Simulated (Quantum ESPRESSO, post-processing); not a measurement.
# 2H-MoSe2 on 2H-MoS2, AA' stacking: a series in the field along the normal, part 4 of 4

Aim: how the results for 2H-MoSe2 on 2H-MoS2, AA' stacking change with the field along the normal.

Quantum ESPRESSO 7.5; plane-wave DFT, PBE, GBRV ultrasoft pseudopotentials.

So far. Step 2 (Variable-cell relaxation of the reference):  The last row is no step: it is a fresh SCF in the final cell with a new plane-wave basis, +0 meV from the row before. Step 5 (Bands along a path, 0 V/Å): Along this path the valence top lies at K and the conduction bottom at K. The valence levels at K and Γ lie only 0.02 eV apart, so strain, functional or spin-orbit coupling can change their order; in real monolayers of this family spin-orbit coupling lifts K.

## 7. Ground state, 0.4 V/Å

m9.scf.in reads:

```
&control
  prefix = 'm9.scf'
  outdir = './out'
  pseudo_dir = './pseudo'
  calculation = 'scf'
  tprnfor = .true.
  tefield = .true.
  dipfield = .true.
/
&system
  ibrav = 0
  nat = 6
  ntyp = 3
  ecutwfc = 40
  ecutrho = 200
  occupations = 'smearing'
  smearing = 'fd'
  degauss = 0.002
  edir = 3
  emaxpos = 0.97
  eopreg = 0.04
  eamp = 0.00777876
  nbnd = 32
/
&electrons
  conv_thr = 1e-09
  mixing_beta = 0.4
  electron_maxstep = 120
  mixing_mode = 'plain'
  startingpot = 'file'
/
ATOMIC_SPECIES
  S   32.0600  s_pbe_v1.4.uspp.F.UPF
  Mo  95.9500  mo_pbe_v1.uspp.F.UPF
  Se  78.9710  se_pbe_v1.uspp.F.UPF
CELL_PARAMETERS angstrom
  3.21497119400000 0.00000000000000 0.00000000000000
  -1.60748559700000 2.78424672600000 0.00000000000000
  0.00000000000000 0.00000000000000 26.99366141200000
ATOMIC_POSITIONS crystal
  S   0.333333333300 0.666666666700 0.324026343700
  Mo  0.000000000000 0.000000000000 0.381291358100
  S   0.333333333300 0.666666666700 0.438550597000
  Se  0.000000000000 0.000000000000 0.550817690300
  Mo  0.333333333300 0.666666666700 0.613735220100
  Se  0.000000000000 0.000000000000 0.676660514300
K_POINTS automatic
  12 12 1 0 0 0
```

The run is started by

```sh
$ cp -r out/m0.scf.save out/m9.scf.save
$ OMP_NUM_THREADS=1 mpirun -n 4 pw.x -nk 4 -in m9.scf.in > m9.scf.out
```

The log of the run:

```text
[banner, memory and clock lines left out]
Program PWSCF v.7.5 starts
[...]
number of electrons       =        52.00
     number of Kohn-Sham states=           32
     kinetic-energy cutoff     =      40.0000  Ry
     charge density cutoff     =     200.0000  Ry
[...]
number of k points=    74  Fermi-Dirac smearing, width (Ry)=  0.0020
[...]
Dense  grid:    78067 G-vectors     FFT dimensions: (  27,  27, 240)
[...]
The initial density is read from file :
[...]
negative rho (up, down):  3.255E-03 0.000E+00
[...]
Starting wfcs are   42 randomized atomic wfcs
[...]
negative rho (up, down):  2.728E-03 0.000E+00
[...]
estimated scf accuracy    <      22.99852054 Ry
[...]
negative rho (up, down):  1.513E-03 0.000E+00
[...]
estimated scf accuracy    <    5084.87034800 Ry
[...]
negative rho (up, down):  1.583E-03 0.000E+00
[...]
estimated scf accuracy    <     703.16771892 Ry
[...]
negative rho (up, down):  1.400E-03 0.000E+00
[...]
estimated scf accuracy    <      10.32826645 Ry
[...]
negative rho (up, down):  1.302E-03 0.000E+00
[...]
estimated scf accuracy    <       0.33681533 Ry
[...]
negative rho (up, down):  1.318E-03 0.000E+00
[...]
estimated scf accuracy    <       0.15816245 Ry
[...]
negative rho (up, down):  1.398E-03 0.000E+00
[...]
estimated scf accuracy    <       0.10737055 Ry
[...]
negative rho (up, down):  1.524E-03 0.000E+00
[...]
estimated scf accuracy    <       0.10106854 Ry
[...]
negative rho (up, down):  1.563E-03 0.000E+00
[...]
estimated scf accuracy    <       0.09035617 Ry
[...]
negative rho (up, down):  1.771E-03 0.000E+00
[...]
estimated scf accuracy    <       0.08239902 Ry
[...]
negative rho (up, down):  2.198E-03 0.000E+00
[...]
estimated scf accuracy    <       0.05552813 Ry
[...]
negative rho (up, down):  2.697E-03 0.000E+00
[...]
estimated scf accuracy    <       0.03865979 Ry
[...]
negative rho (up, down):  1.665E-02 0.000E+00
[...]
estimated scf accuracy    <       0.01830121 Ry
[...]
negative rho (up, down):  5.120E-03 0.000E+00
[...]
estimated scf accuracy    <       0.11204736 Ry
[...]
negative rho (up, down):  3.837E-03 0.000E+00
[...]
estimated scf accuracy    <       0.00060057 Ry
[...]
negative rho (up, down):  3.706E-03 0.000E+00
[...]
estimated scf accuracy    <       0.00038359 Ry
[...]
negative rho (up, down):  3.350E-03 0.000E+00
[...]
estimated scf accuracy    <       0.00010315 Ry
[...]
negative rho (up, down):  3.317E-03 0.000E+00
[...]
estimated scf accuracy    <       0.00002848 Ry
[...]
negative rho (up, down):  3.243E-03 0.000E+00
[...]
estimated scf accuracy    <       0.00001201 Ry
[...]
negative rho (up, down):  3.234E-03 0.000E+00
[...]
estimated scf accuracy    <       0.00000177 Ry
[...]
negative rho (up, down):  3.236E-03 0.000E+00
[...]
estimated scf accuracy    <       0.00000018 Ry
[...]
negative rho (up, down):  3.242E-03 0.000E+00
[...]
estimated scf accuracy    <       0.00000006 Ry
[...]
negative rho (up, down):  3.243E-03 0.000E+00
[...]
estimated scf accuracy    <       0.00000001 Ry
[...]
negative rho (up, down):  3.243E-03 0.000E+00
[...]
estimated scf accuracy    <          1.9E-09 Ry
[...]
negative rho (up, down):  3.242E-03 0.000E+00
[...]
Computed dipole along edir(3) :
        Dipole                0.4171 Ry au,          1.0600 Debye
        Dipole field          0.0032 Ry au,
        E field amplitude [Ha a.u.]:  7.7788E-03
        Potential amp.        0.4471 Ry
        Total length         48.9702 bohr
[...]
the Fermi energy is     2.7303 ev
!    total energy              =    -414.41907514 Ry
     estimated scf accuracy    <          4.1E-10 Ry
     smearing contrib. (-TS)   =      -0.00000006 Ry
     internal energy E=F+TS    =    -414.41907508 Ry
[...]
one-electron contribution =   -3076.43154890 Ry
     hartree contribution      =    1544.70539836 Ry
     xc contribution           =    -115.18211830 Ry
     ewald contribution        =    1232.49434163 Ry
     electric field correction =      -0.00514787 Ry
     convergence has been achieved in  25 iterations
     negative rho (up, down):  3.242E-03 0.000E+00
[...]
Total force =     0.008389     Total SCF correction =     0.000134
[...]
```

Run time: 4.5 min. Hardware: 4 MPI ranks of Arm Neoverse V1, shared host; peak memory 0.84 GiB; 18 min of CPU time.

Numbers from this step:

| Quantity | Value |
| --- | --- |
| free energy | -5638.4588 eV |
| Fermi energy | 2.730 eV |
| dipole along the normal | 0.2207 e·Å |
| valence top, on the run's zero | 2.462 eV |
| conduction bottom, on the run's zero | 2.998 eV |
| gap by band count | 0.5360 eV |

## 8. Self-consistent run, -0.4 V/Å

m10.scf.in is the input of step 7 with these lines changed:

```diff
@@ -1,3 +1,3 @@
 &control
-  prefix = 'm9.scf'
+  prefix = 'm10.scf'
   outdir = './out'
@@ -21,3 +21,3 @@
   eopreg = 0.04
-  eamp = 0.00777876
+  eamp = -0.00777876
   nbnd = 32
```

The run is started by

```sh
$ cp -r out/m0.scf.save out/m10.scf.save
$ OMP_NUM_THREADS=1 mpirun -n 4 pw.x -nk 4 -in m10.scf.in > m10.scf.out
```

The log of the run:

```text
[banner, memory and clock lines left out]
Program PWSCF v.7.5 starts
[...]
number of electrons       =        52.00
     number of Kohn-Sham states=           32
     kinetic-energy cutoff     =      40.0000  Ry
     charge density cutoff     =     200.0000  Ry
[...]
number of k points=    74  Fermi-Dirac smearing, width (Ry)=  0.0020
[...]
Dense  grid:    78067 G-vectors     FFT dimensions: (  27,  27, 240)
[...]
The initial density is read from file :
[...]
negative rho (up, down):  3.255E-03 0.000E+00
[...]
Starting wfcs are   42 randomized atomic wfcs
[...]
negative rho (up, down):  3.026E-03 0.000E+00
[...]
estimated scf accuracy    <       1.74602610 Ry
[...]
negative rho (up, down):  1.335E-03 0.000E+00
[...]
estimated scf accuracy    <    1290.38058464 Ry
[...]
negative rho (up, down):  1.319E-03 0.000E+00
[...]
estimated scf accuracy    <       1.23712175 Ry
[...]
negative rho (up, down):  1.352E-03 0.000E+00
[...]
estimated scf accuracy    <       0.03670490 Ry
[...]
negative rho (up, down):  1.364E-03 0.000E+00
[...]
estimated scf accuracy    <       0.03257116 Ry
[...]
negative rho (up, down):  1.398E-03 0.000E+00
[...]
estimated scf accuracy    <       0.02523357 Ry
[...]
negative rho (up, down):  1.467E-03 0.000E+00
[...]
estimated scf accuracy    <       0.02250890 Ry
[...]
negative rho (up, down):  1.492E-03 0.000E+00
[...]
estimated scf accuracy    <       0.01915954 Ry
[...]
negative rho (up, down):  1.527E-03 0.000E+00
[...]
estimated scf accuracy    <       0.01749092 Ry
[...]
negative rho (up, down):  1.624E-03 0.000E+00
[...]
estimated scf accuracy    <       0.01450171 Ry
[...]
negative rho (up, down):  4.376E-03 0.000E+00
[...]
estimated scf accuracy    <       0.00970095 Ry
[...]
negative rho (up, down):  3.598E-03 0.000E+00
[...]
estimated scf accuracy    <       0.00058620 Ry
[...]
negative rho (up, down):  3.335E-03 0.000E+00
[...]
estimated scf accuracy    <       0.00004798 Ry
[...]
negative rho (up, down):  3.254E-03 0.000E+00
[...]
estimated scf accuracy    <       0.00001106 Ry
[...]
negative rho (up, down):  3.206E-03 0.000E+00
[...]
estimated scf accuracy    <       0.00000256 Ry
[...]
negative rho (up, down):  3.242E-03 0.000E+00
[...]
estimated scf accuracy    <       0.00000162 Ry
[...]
negative rho (up, down):  3.236E-03 0.000E+00
[...]
estimated scf accuracy    <       0.00000064 Ry
[...]
negative rho (up, down):  3.236E-03 0.000E+00
[...]
estimated scf accuracy    <       0.00000007 Ry
[...]
negative rho (up, down):  3.237E-03 0.000E+00
[...]
estimated scf accuracy    <          9.6E-09 Ry
[...]
negative rho (up, down):  3.236E-03 0.000E+00
[...]
estimated scf accuracy    <          3.2E-09 Ry
[...]
negative rho (up, down):  3.236E-03 0.000E+00
[...]
estimated scf accuracy    <          1.6E-09 Ry
[...]
negative rho (up, down):  3.235E-03 0.000E+00
[...]
Computed dipole along edir(3) :
        Dipole               -0.3933 Ry au,         -0.9997 Debye
        Dipole field         -0.0030 Ry au,
        E field amplitude [Ha a.u.]: -7.7788E-03
        Potential amp.       -0.4650 Ry
        Total length         48.9702 bohr
[...]
the Fermi energy is     2.6495 ev
!    total energy              =    -414.41871336 Ry
     estimated scf accuracy    <          3.7E-10 Ry
     smearing contrib. (-TS)   =      -0.00000000 Ry
     internal energy E=F+TS    =    -414.41871336 Ry
[...]
one-electron contribution =   -3076.17633003 Ry
     hartree contribution      =    1544.44979986 Ry
     xc contribution           =    -115.18159797 Ry
     ewald contribution        =    1232.49434163 Ry
     electric field correction =      -0.00492685 Ry
     convergence has been achieved in  22 iterations
     negative rho (up, down):  3.235E-03 0.000E+00
[...]
Total force =     0.007907     Total SCF correction =     0.000114
[...]
```

Elapsed: 3.6 min, on 4 MPI ranks; peak memory 0.84 GiB.

This step gave:

* free energy: -5638.4538 eV
* Fermi energy: 2.650 eV
* dipole along the normal: -0.2081 e·Å
* valence top, on the run's zero: 2.158 eV
* conduction bottom, on the run's zero: 3.161 eV
* gap by band count: 1.003 eV

## 9. The series side by side

The series in one table, energies over the lowest:

| the field along the normal | dipole (e Å) | gap along the path (eV) | upper vacuum line at the top atoms, over the zero (eV) | lower vacuum line at the bottom atoms, over the zero (eV) | energy (eV) |
| --- | --- | --- | --- | --- | --- |
| -0.4 V/Å | -0.2081 | 1.003 | 5.487 | 5.088 | 0.0049 |
| -0.3 V/Å | -0.1546 | 0.9763 | 5.424 | 5.155 | 0.0231 |
| -0.2 V/Å | -0.1011 | 0.9463 | 5.36 | 5.221 | 0.0358 |
| -0.1 V/Å | -0.04741 | 0.9134 | 5.291 | 5.285 | 0.0433 |
| -0.05 V/Å | -0.02074 | 0.895 | 5.258 | 5.315 | 0.0450 |
| 0 V/Å | 0.006038 | 0.8553 | 5.203 | 5.325 | 0.0453 |
| 0.05 V/Å | 0.03292 | 0.8158 | 5.145 | 5.334 | 0.0443 |
| 0.1 V/Å | 0.05965 | 0.7744 | 5.089 | 5.343 | 0.0420 |
| 0.2 V/Å | 0.1133 | 0.6945 | 4.977 | 5.363 | 0.0334 |
| 0.3 V/Å | 0.1669 | 0.6137 | 4.867 | 5.385 | 0.0194 |
| 0.4 V/Å | 0.2207 | 0.5366 | 4.757 | 5.41 | 0.0000 |

## 10. A check by hand

4πα/A = 180.95 × 0.5355 e Å²/V / 8.951 Å² = 10.83 Å.

In linear response the energy changes by −(p₀ + p)E/2: at 0.2 V/Å, −(0.0060 + 0.1133) × 0.2/2 = -0.0119 eV; the runs give -0.0119 eV.

## 11. Outcome

| Item | Value |
| --- | --- |
| 4πα/A from the weak fields | 10.83 Å |
| gap along the path, at -0.4 V/Å and at 0.4 V/Å | 1.00, 0.54 eV |
| upper vacuum line at the top atoms, over the zero, at -0.4 V/Å and at 0.4 V/Å | 5.49, 4.76 eV |
| lower vacuum line at the bottom atoms, over the zero, at -0.4 V/Å and at 0.4 V/Å | 5.09, 5.41 eV |

What this shows: The series holds 11 members; 4πα/A from the weak fields: 10.83 Å (PBE, GBRV ultrasoft). The strongest fields leave the weak-field line by 0.2 % of the induced dipole. From -0.4 V/Å to 0.4 V/Å the gap along the path falls from 1.00 to 0.54 eV. From -0.4 V/Å to 0.4 V/Å the upper vacuum line at the top atoms, over the zero falls from 5.49 to 4.76 eV. From -0.4 V/Å to 0.4 V/Å the lower vacuum line at the bottom atoms, over the zero rises from 5.09 to 5.41 eV. Ions are held; semilocal gaps are too small; in strong fields empty levels can belong to the vacuum; one stacking. The layers share one strained lattice.

[Logs are printed without paths, hosts, clocks, repeated set-up lines and the standing remarks that a program may print on its own settings, such as how far it seeks lower states.]

[Hosts, paths, dates, database ids (printed as entryN), source tags and the programs' standing remarks are cut or masked in the printed files.]

[Maps of the electrostatic potential energy from the unnamed code leave out the sawtooth potential of an applied field or a dipole correction, so their vacuum need not be flat; planar profiles and work functions include it.]
